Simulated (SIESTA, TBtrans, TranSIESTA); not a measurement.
# Green-function transport: Li chain with one Pd atom in line (relaxed at zero bias, lead layers held)

Aim: the current through Li chain with one Pd atom in line (relaxed at zero bias, lead layers held) as the bias grows, with the potential solved under bias. The current runs along the third cell vector; the first and last atoms are layers of the leads.

Main program and level: SIESTA 5.4.2, TranSIESTA 5.4.2 and TBtrans 5.4.2; PBE, numerical atomic orbitals (DZP), PseudoDojo norm-conserving files converted to PSML; Green functions with half-infinite leads, in the first sound run; inputs show where later runs differ.

Most raw output is cut from this account.

In doubt: a PseudoDojo file used here is known to give poor structures and forces (steps 2, 4, 5), which bears on pressures, cells, forces and phonons.

## Step 1: Set-up

The cell holds 11 atoms: 10 Li and 1 Pd. Its edges and angles: a = 9.000 Å, b = 9.000 Å, c = 31.780 Å, α = 90.0°, β = 90.0°, γ = 90.0°. Regions: left electrode layer, 3 atoms (3 Li); scattering region, 5 atoms (4 Li and 1 Pd); right electrode layer, 3 atoms (3 Li). Vacuum lies along a and b. The structure's axis is c.

Coordinates:

```cif
data_structure
_symmetry_space_group_name_H-M 'P 1'
_symmetry_Int_Tables_number 1
_cell_length_a 9.0000
_cell_length_b 9.0000
_cell_length_c 31.7804
_cell_angle_alpha 90.000
_cell_angle_beta 90.000
_cell_angle_gamma 90.000
_cell_volume 2574.21
loop_
_atom_site_label
_atom_site_type_symbol
_atom_site_fract_x
_atom_site_fract_y
_atom_site_fract_z
_atom_site_occupancy
Li1 Li 0.50000 0.50000 0.04641 1
Li2 Li 0.50000 0.50000 0.13924 1
Li3 Li 0.50000 0.50000 0.23206 1
Li4 Li 0.50000 0.50000 0.32489 1
Li5 Li 0.50000 0.50000 0.41771 1
Pd6 Pd 0.50000 0.50000 0.50000 1
Li7 Li 0.50000 0.50000 0.58229 1
Li8 Li 0.50000 0.50000 0.67511 1
Li9 Li 0.50000 0.50000 0.76794 1
Li10 Li 0.50000 0.50000 0.86076 1
Li11 Li 0.50000 0.50000 0.95359 1
```

## Step 2: Relaxation with the leads held

The cell was put together by a script, and a conductance hangs on how the channel binds, so the channel relaxes first, in a cell of fixed length. The input lists the atoms that are held; the electrode layers are among them, since they must match the electrode run.

Contents of RELAX.fdf:

```
SystemLabel RELAX
NumberOfAtoms 11
NumberOfSpecies 2
%block ChemicalSpeciesLabel
  1 3 Li
  2 46 Pd
%endblock ChemicalSpeciesLabel
LatticeConstant 1.0 Ang
%block LatticeVectors
  9.000000 0.000000 0.000000
  0.000000 9.000000 0.000000
  0.000000 0.000000 31.780400
%endblock LatticeVectors
AtomicCoordinatesFormat Ang
%block AtomicCoordinatesAndAtomicSpecies
  4.500000 4.500000 1.475000 1
  4.500000 4.500000 4.425000 1
  4.500000 4.500000 7.375000 1
  4.500000 4.500000 10.325000 1
  4.500000 4.500000 13.275000 1
  4.500000 4.500000 15.890200 2
  4.500000 4.500000 18.505400 1
  4.500000 4.500000 21.455400 1
  4.500000 4.500000 24.405400 1
  4.500000 4.500000 27.355400 1
  4.500000 4.500000 30.305400 1
%endblock AtomicCoordinatesAndAtomicSpecies
XC.Functional GGA
XC.Authors PBE
PAO.BasisSize DZP
PAO.EnergyShift 0.01 Ry
PAO.SplitNorm 0.15
Mesh.Cutoff 300 Ry
ElectronicTemperature 800 K
Spin non-polarized
MaxSCFIterations 100
SCF.MustConverge false
SCF.DM.Tolerance 0.0002
SCF.H.Tolerance 0.002 eV
SCF.Mixer.Method Pulay
SCF.Mixer.Weight 0.1
SCF.Mixer.History 10
WriteMullikenPop 1
PAO.Polarization.NonPerturbative true
%block kgrid.MonkhorstPack
  1 0 0 0.0
  0 1 0 0.0
  0 0 3 0.0
%endblock kgrid.MonkhorstPack
MD.TypeOfRun Broyden
MD.Steps 40
MD.MaxForceTol 0.05 eV/Ang
MD.MaxDispl 0.15 Ang
Geometry.Must.Converge false
WriteForces true
WriteMDXmol true
%block Geometry.Constraints
  atom [1 -- 3]
  atom [9 -- 11]
%endblock Geometry.Constraints
```

Launch:

```bash
$ OMP_NUM_THREADS=1 mpirun -n 2 siesta RELAX.fdf > relax.out
```

It took 15 min on 2 MPI ranks of Intel Xeon Platinum 8259CL at 2.50GHz (Skylake/Cascade Lake), shared host; peak memory 0.91 GiB.

Step by step:

```csv
step,energy less that of the first step (eV)
1,0.0000
2,-0.0166
3,-0.2091
4,-0.1942
5,-0.2162
6,-0.2240
7,-0.2300
8,-0.2377
```

The atoms that moved most (Å):

```csv
atom,dx,dy,dz,length
Li7,0.000,0.000,-0.319,0.319
Li5,0.000,0.000,0.319,0.319
Li4,0.000,0.000,0.078,0.078
Li8,0.000,0.000,-0.078,0.078
```

Final coordinates:

```cif
data_structure
_symmetry_space_group_name_H-M 'P 1'
_symmetry_Int_Tables_number 1
_cell_length_a 9.0000
_cell_length_b 9.0000
_cell_length_c 31.7804
_cell_angle_alpha 90.000
_cell_angle_beta 90.000
_cell_angle_gamma 90.000
_cell_volume 2574.21
loop_
_atom_site_label
_atom_site_type_symbol
_atom_site_fract_x
_atom_site_fract_y
_atom_site_fract_z
_atom_site_occupancy
Li1 Li 0.50000 0.50000 0.04641 1
Li2 Li 0.50000 0.50000 0.13924 1
Li3 Li 0.50000 0.50000 0.23206 1
Li4 Li 0.50000 0.50000 0.32734 1
Li5 Li 0.50000 0.50000 0.42776 1
Pd6 Pd 0.50000 0.50000 0.50000 1
Li7 Li 0.50000 0.50000 0.57224 1
Li8 Li 0.50000 0.50000 0.67266 1
Li9 Li 0.50000 0.50000 0.76794 1
Li10 Li 0.50000 0.50000 0.86076 1
Li11 Li 0.50000 0.50000 0.95359 1
```

Numbers from this step:

```
free energy                            : -5630.5989 eV
Fermi energy                           : -3.481 eV
orbitals                               : 79
largest force component on a free atom : 0.02721 eV/Å
geometry steps                         : 9
```

The path lists 8 of the run's 9 geometries; the energy of the last one is missing from the table. From the first geometry to the last the energy changes by -0.241 eV.

## Step 3: The electrode

This step: PBE, numerical atomic orbitals (DZP), PseudoDojo norm-conserving files converted to PSML; periodic bulk run (SIESTA 5.4.2).

System of this step: principal layer of the lead. The cell holds 3 atoms: 3 Li. Cell: a = 9.000 Å, b = 9.000 Å, c = 8.850 Å, α = 90.0°, β = 90.0°, γ = 90.0°. Vacuum lies along a and b. The structure's axis is c.

The half-infinite leads enter through self-energies, which come from the Hamiltonian of one bulk principal layer. This run also gives the lead's Fermi level, to which the junction is matched.

Contents of ELEC.fdf:

```
SystemLabel ELEC
NumberOfAtoms 3
NumberOfSpecies 2
%block ChemicalSpeciesLabel
  1 3 Li
  2 46 Pd
%endblock ChemicalSpeciesLabel
LatticeConstant 1.0 Ang
%block LatticeVectors
  9.000000 0.000000 0.000000
  0.000000 9.000000 0.000000
  0.000000 0.000000 8.850000
%endblock LatticeVectors
AtomicCoordinatesFormat Ang
%block AtomicCoordinatesAndAtomicSpecies
  4.500000 4.500000 1.475000 1
  4.500000 4.500000 4.425000 1
  4.500000 4.500000 7.375000 1
%endblock AtomicCoordinatesAndAtomicSpecies
XC.Functional GGA
XC.Authors PBE
PAO.BasisSize DZP
PAO.EnergyShift 0.01 Ry
PAO.SplitNorm 0.15
Mesh.Cutoff 300 Ry
ElectronicTemperature 300 K
Spin non-polarized
MaxSCFIterations 200
SCF.MustConverge true
SCF.DM.Tolerance 0.0001
SCF.H.Tolerance 0.001 eV
SCF.Mixer.Method Pulay
SCF.Mixer.Weight 0.1
SCF.Mixer.History 10
WriteMullikenPop 1
PAO.Polarization.NonPerturbative true
%block kgrid.MonkhorstPack
  1 0 0 0.0
  0 1 0 0.0
  0 0 34 0.0
%endblock kgrid.MonkhorstPack
Diag.ParallelOverK true
TS.HS.Save true
```

Launch:

```bash
$ OMP_NUM_THREADS=1 mpirun -n 2 siesta ELEC.fdf > main.lead.out
```

Elapsed: 13 s, on 2 MPI ranks; peak memory 0.48 GiB.

Numbers from this step:

```yaml
free_energy: -584.1746 eV
fermi_energy: -3.385 eV
orbitals: 18
largest_coupling_past_the_next_principal_layer: 0 eV
```

SIESTA lists orbital radii in bohr. The longest on the lead's atoms, 8.99 bohr, is 4.76 Å, so two such orbitals overlap up to 9.51 Å; the nearest atoms of layers two apart are 11.80 Å apart. The projectors of the pseudopotentials let the Hamiltonian reach a little farther than the overlap.

A principal layer may touch only the next one. The stored Hamiltonian has no element past the next layer.

## Step 4: The junction at zero bias, case first run

This step: PBE, numerical atomic orbitals (DZP), PseudoDojo norm-conserving files converted to PSML; open system by non-equilibrium Green functions (TranSIESTA 5.4.2).

System of this step: Li chain with one Pd atom in line as built, then relaxed. The cell holds 11 atoms: 10 Li and 1 Pd. Its edges and angles: a = 9.000 Å, b = 9.000 Å, c = 31.780 Å, α = 90.0°, β = 90.0°, γ = 90.0°. Regions: left electrode layer, 3 atoms (3 Li); scattering region, 5 atoms (4 Li and 1 Pd); right electrode layer, 3 atoms (3 Li). Vacuum lies along a and b. The structure's axis is c.

The scattering region is made self-consistent with the leads attached; the density comes from a contour in the complex plane, and the charge is free to flow in or out.

Contents of DEV.fdf:

```
SystemLabel DEV
NumberOfAtoms 11
NumberOfSpecies 2
%block ChemicalSpeciesLabel
  1 3 Li
  2 46 Pd
%endblock ChemicalSpeciesLabel
LatticeConstant 1.0 Ang
%block LatticeVectors
  9.000000 0.000000 0.000000
  0.000000 9.000000 0.000000
  0.000000 0.000000 31.780400
%endblock LatticeVectors
AtomicCoordinatesFormat Ang
%block AtomicCoordinatesAndAtomicSpecies
  4.500000 4.500000 1.475000 1
  4.500000 4.500000 4.425000 1
  4.500000 4.500000 7.375000 1
  4.500000 4.500000 10.402838 1
  4.500000 4.500000 13.594256 1
  4.500000 4.500000 15.890201 2
  4.500000 4.500000 18.186143 1
  4.500000 4.500000 21.377563 1
  4.500000 4.500000 24.405400 1
  4.500000 4.500000 27.355400 1
  4.500000 4.500000 30.305400 1
%endblock AtomicCoordinatesAndAtomicSpecies
XC.Functional GGA
XC.Authors PBE
PAO.BasisSize DZP
PAO.EnergyShift 0.01 Ry
PAO.SplitNorm 0.15
Mesh.Cutoff 300 Ry
ElectronicTemperature 300 K
Spin non-polarized
MaxSCFIterations 200
SCF.MustConverge true
SCF.DM.Tolerance 0.002
SCF.H.Tolerance 0.03 eV
TS.SCF.DM.Tolerance 0.0001
TS.SCF.H.Tolerance 2.205e-04 Ry
SCF.Mixer.Method Pulay
SCF.Mixer.Weight 0.1
SCF.Mixer.History 10
WriteMullikenPop 1
PAO.Polarization.NonPerturbative true
%block kgrid.MonkhorstPack
  1 0 0 0.0
  0 1 0 0.0
  0 0 5 0.0
%endblock kgrid.MonkhorstPack
%block TS.Elecs
  Left
  Right
%endblock TS.Elecs
%block TS.Elec.Left
  HS ELEC.TSHS
  chemical-potential Left
  semi-inf-direction -A3
  electrode-position 1
  bulk true
  Eta 0.0001 eV
  Out-of-core true
  tbt.Out-of-core false
%endblock TS.Elec.Left
%block TS.Elec.Right
  HS ELEC.TSHS
  chemical-potential Right
  semi-inf-direction +A3
  electrode-position end -1
  bulk true
  Eta 0.0001 eV
  Out-of-core true
  tbt.Out-of-core false
%endblock TS.Elec.Right
%block TS.ChemPots
  Left
  Right
%endblock TS.ChemPots
%block TS.ChemPot.Left
  mu V/2
  contour.eq
    begin
      C-Left
      T-Left
    end
%endblock TS.ChemPot.Left
%block TS.Contour.C-Left
  part circle
  from -110.0 eV + V/2 to -10 kT + V/2
  points 40
  method g-legendre
%endblock TS.Contour.C-Left
%block TS.Contour.T-Left
  part tail
  from prev to inf
  points 10
  method g-fermi
%endblock TS.Contour.T-Left
%block TS.ChemPot.Right
  mu -V/2
  contour.eq
    begin
      C-Right
      T-Right
    end
%endblock TS.ChemPot.Right
%block TS.Contour.C-Right
  part circle
  from -110.0 eV - V/2 to -10 kT - V/2
  points 40
  method g-legendre
%endblock TS.Contour.C-Right
%block TS.Contour.T-Right
  part tail
  from prev to inf
  points 10
  method g-fermi
%endblock TS.Contour.T-Right
TS.Elecs.Neglect.Principal true
TS.Contours.Eq.Pole 2.5 eV
%block TS.Contours.nEq
  neq
%endblock TS.Contours.nEq
%block TS.Contour.nEq.neq
  part line
  from -|V|/2 - 5 kT to |V|/2 + 5 kT
  delta 0.02 eV
  method mid-rule
%endblock TS.Contour.nEq.neq
SaveElectrostaticPotential true
DM.UseSaveDM true
SolutionMethod transiesta
TS.Voltage 0 eV
TS.SCF.dQ.Converge false
TS.Contours.nEq.Eta 0.005 eV
```

Launch:

```bash
$ OMP_NUM_THREADS=1 mpirun -n 2 siesta DEV.fdf > main.scf0.out
```

The job ended after 4.5 min (2 MPI ranks; peak memory 0.87 GiB).

Numbers from this step:

```
orbitals                         : 79
excess charge of the open region : -0.0201 e
```

The open region is not held to a fixed charge; it ends 0.020 electron under neutrality, which is small.

## Step 5: T(E) at 0 V, case first run

This step: PBE, numerical atomic orbitals (DZP), PseudoDojo norm-conserving files converted to PSML; open system by non-equilibrium Green functions (TBtrans 5.4.2).

T(E) comes from the Green function of the saved Hamiltonian with both leads attached, energy by energy.

Contents of TBT.fdf:

```
TS.Voltage 0 eV
%block TBT.k
  1 0 0 0.0
  0 1 0 0.0
  0 0 1 0.0
%endblock TBT.k
%block TBT.Contour.line
  from -2.0125 eV to 2.0125 eV
  delta 0.025 eV
  method mid-rule
%endblock TBT.Contour.line
TBT.T.Bulk true
TBT.DOS.Gf true
TBT.T.Eig 3
TBT.Elecs.Eta 0.0001 eV
TBT.DOS.A true
TBT.Current.Orb true
%include DEV.fdf
```

Launch:

```bash
$ OMP_NUM_THREADS=1 mpirun -n 2 tbtrans TBT.fdf > main.tbt0.out
```

Run time: 1.2 s. Hardware: 2 MPI ranks; peak memory 0.19 GiB.

Numbers from this step:

```yaml
transmission_at_the_fermi_level: 0.8079
open_channels_of_the_lead: 0.9995
conductance: 0.8141 G₀
thermopower: 9.718 μV/K
```

One spin; set to 0 where a lead has no channel. Transmission against energy, zero at the Fermi level:

energy (eV), transmission and a bar:
```
   -2.000      0.000 
   -1.800      0.000 
   -1.600      0.000 
   -1.400      0.000 
   -1.200      0.000 
   -1.000      0.000 
   -0.800      0.000 
   -0.600      0.011 
   -0.400      0.188 ######
   -0.200      0.966 #############################
   -0.150      0.997 ##############################
    0.000      0.808 ########################
    0.200      0.692 #####################
    0.400      0.693 #####################
    0.600      0.690 #####################
    0.800      0.612 ##################
    1.000      0.445 #############
    1.200      0.247 #######
    1.400      0.087 ###
    1.600      0.030 #
    1.800      0.178 #####
    2.000      0.533 ################
```

Mulliken DOS an atom, one spin over height of the atomic layer and energy from the Fermi level.

log10 of the mean of each cell in states/eV; the least values stand at a floor. Values, 12 rows by 5 columns:
```
 0.1 -0.3 -1.1 -0.3  0.1
-0.3 -0.9 -1.7 -0.9 -0.3
-0.7 -0.7 -1.4 -0.7 -0.7
-0.5 -0.5 -1.1 -0.5 -0.5
-0.5 -0.5 -0.9 -0.5 -0.5
-0.6 -0.5 -0.6 -0.5 -0.6
-0.5 -0.3  0.6 -0.3 -0.5
-0.2 -0.4 -0.3 -0.4 -0.2
-1.1 -1.6 -1.7 -1.6 -1.1
-4.6 -4.6 -3.9 -4.6 -4.6
-4.0 -2.9 -2.3 -2.9 -4.0
-4.6 -4.6 -4.5 -4.6 -4.6
```
Columns: height of the atomic layer (Å) from 10.4 to 21.4 (not evenly spaced); rows upwards: energy from the Fermi level (eV) from -2 to 2.

One spin. Open channels of the lead against energy, zero at the Fermi level:

```csv
energy (eV),open channels of the lead
-0.800,9.5e-8
-0.700,0.998
-0.600,0.999
-0.500,0.999
-0.400,0.999
-0.300,0.999
-0.200,0.999
-0.100,0.999
0.000,0.999
0.100,1.000
0.200,1.000
0.300,1.000
0.400,1.000
0.500,1.000
0.600,1.000
0.700,1.000
0.800,1.000
0.900,1.000
1.000,1.000
1.100,1.000
1.200,1.000
1.300,0.999
1.400,0.999
1.500,2.99
1.600,2.00
1.700,2.00
1.800,2.00
1.900,2.00
2.000,2.00
```

The density of states, device has structure finer than the step of the table below, so its rows give means over 0.2 eV, whole bins alone (the curve runs from -2 to 2 eV). Peaks (eV: height): -0.10: 25.5.

One spin; device region. Density of states, device against energy, zero at the Fermi level; means over each step:

```csv
energy (eV),"density of states, device (states/eV)"
-1.6,5.1e-4
-1.4,0.00959
-1.2,1.5e-4
-1.0,8.9e-4
-0.8,0.196
-0.6,1.95
-0.4,2.74
-0.2,4.38
0.0,3.25
0.2,1.43
0.4,1.37
0.6,1.34
0.8,1.26
1.0,1.09
1.2,0.794
1.4,0.466
1.6,1.86
1.8,3.28
```

The eigenchannel transmission by energy, zero at the Fermi level:

```csv
energy (eV),channel 1,channel 2,channel 3
-2.000,5.4e-15,3.8e-17,3.7e-17
-1.900,4.2e-15,3.4e-17,3.4e-17
-1.800,2.7e-15,3.0e-17,2.9e-17
-1.700,8.6e-16,1.3e-16,2.4e-17
-1.600,5.4e-15,1.1e-16,2.0e-17
-1.500,4.7e-13,3.4e-17,1.5e-17
-1.400,2.9e-13,3.0e-17,9.5e-18
-1.300,9.7e-14,4.5e-17,6.1e-18
-1.200,6.6e-14,9.2e-17,7.8e-18
-1.100,5.0e-14,1.9e-16,1.2e-17
-1.000,2.5e-14,3.0e-16,1.4e-16
-0.900,5.9e-14,4.2e-15,4.2e-15
-0.800,1.1e-11,6.6e-15,2.3e-15
-0.700,0.00101,1.7e-14,5.4e-16
-0.600,0.0110,1.6e-14,3.0e-16
-0.500,0.0516,1.6e-14,2.1e-16
-0.400,0.188,1.4e-14,7.1e-16
-0.300,0.557,1.4e-14,1.7e-16
-0.200,0.966,1.2e-14,2.5e-16
-0.100,0.945,1.1e-14,4.6e-16
0.000,0.808,8.9e-15,1.7e-15
0.100,0.725,9.6e-15,1.6e-16
0.200,0.692,9.2e-15,1.9e-16
0.300,0.687,8.4e-15,2.4e-16
0.400,0.693,7.5e-15,3.4e-16
0.500,0.698,6.8e-15,5.3e-16
0.600,0.690,6.6e-15,9.3e-16
0.700,0.663,5.9e-15,1.8e-15
0.800,0.612,5.8e-15,4.2e-15
0.900,0.537,1.1e-14,1.1e-14
1.000,0.445,3.3e-14,3.3e-14
1.100,0.345,1.2e-13,1.2e-13
1.200,0.247,5.5e-13,5.5e-13
1.300,0.161,3.6e-12,3.6e-12
1.400,0.0872,4.9e-11,4.9e-11
1.500,0.0251,6.0e-4,6.0e-4
1.600,0.0150,0.0150,7.4e-9
1.700,0.0423,0.0423,1.4e-9
1.800,0.0892,0.0892,6.4e-10
1.900,0.163,0.163,4.2e-10
2.000,0.267,0.267,3.4e-10
```

The conductance is 0.814 G0. At the Fermi level one eigenchannel carries it, with T = 0.81. By hand: With G0 = 2e²/h = 77.48 µS, G = 0.814 × 77.48 µS = 63.1 µS, a resistance of 15.9 kΩ. Mott's formula S = −(π²k²T/3e) d ln T/dE has the factor 7.33 µV/K × eV at 300 K; T(−0.05 eV) = 0.8726 and T(+0.05 eV) = 0.7589 give a slope of -1.40 per eV and S ≈ 10.2 µV/K, against 9.72 from the full integral. The shot noise follows from the channels: F = ΣT(1 − T)/ΣT = 0.155 / 0.808 = 0.19.

## Step 6: Self-consistent junction under bias

This step: PBE, numerical atomic orbitals (DZP), PseudoDojo norm-conserving files converted to PSML; open system by non-equilibrium Green functions (TranSIESTA 5.4.2).

The lower lead's level is set to +0.05 eV and the upper one's to -0.05 eV. The run starts from the density of the voltage before, since a large jump in bias often fails to converge.

Edit DEV.fdf of step 4 so:

```diff
@@ -35,3 +35,3 @@
 Spin non-polarized
-MaxSCFIterations 200
+MaxSCFIterations 120
 SCF.MustConverge true
@@ -40,6 +40,6 @@
 TS.SCF.DM.Tolerance 0.0001
-TS.SCF.H.Tolerance 2.205e-04 Ry
+TS.SCF.H.Tolerance 3.675e-04 Ry
 SCF.Mixer.Method Pulay
 SCF.Mixer.Weight 0.1
-SCF.Mixer.History 10
+SCF.Mixer.History 4
 WriteMullikenPop 1
@@ -133,3 +133,3 @@
 SolutionMethod transiesta
-TS.Voltage 0 eV
+TS.Voltage 0.1 eV
 TS.SCF.dQ.Converge false
```

Launch:

```bash
$ OMP_NUM_THREADS=1 mpirun -n 2 siesta DEV.fdf > main.scf0.1.out
```

Elapsed: 7.6 min, on 2 MPI ranks; peak memory 0.9 GiB.

The run stopped without converging, so none of its numbers is a property of the system.

Under bias the cycle did not settle; smaller steps in voltage or gentler mixing are the usual cure. The sweep ends here.

[end of part 1 of 2]

[Logs are printed without paths, hosts, clocks, repeated set-up lines and the standing remarks that a program may print on its own settings, such as how far it seeks lower states.]

[Hosts, paths, dates, database ids (printed as entryN), source tags and the programs' standing remarks are cut or masked in the printed files.]
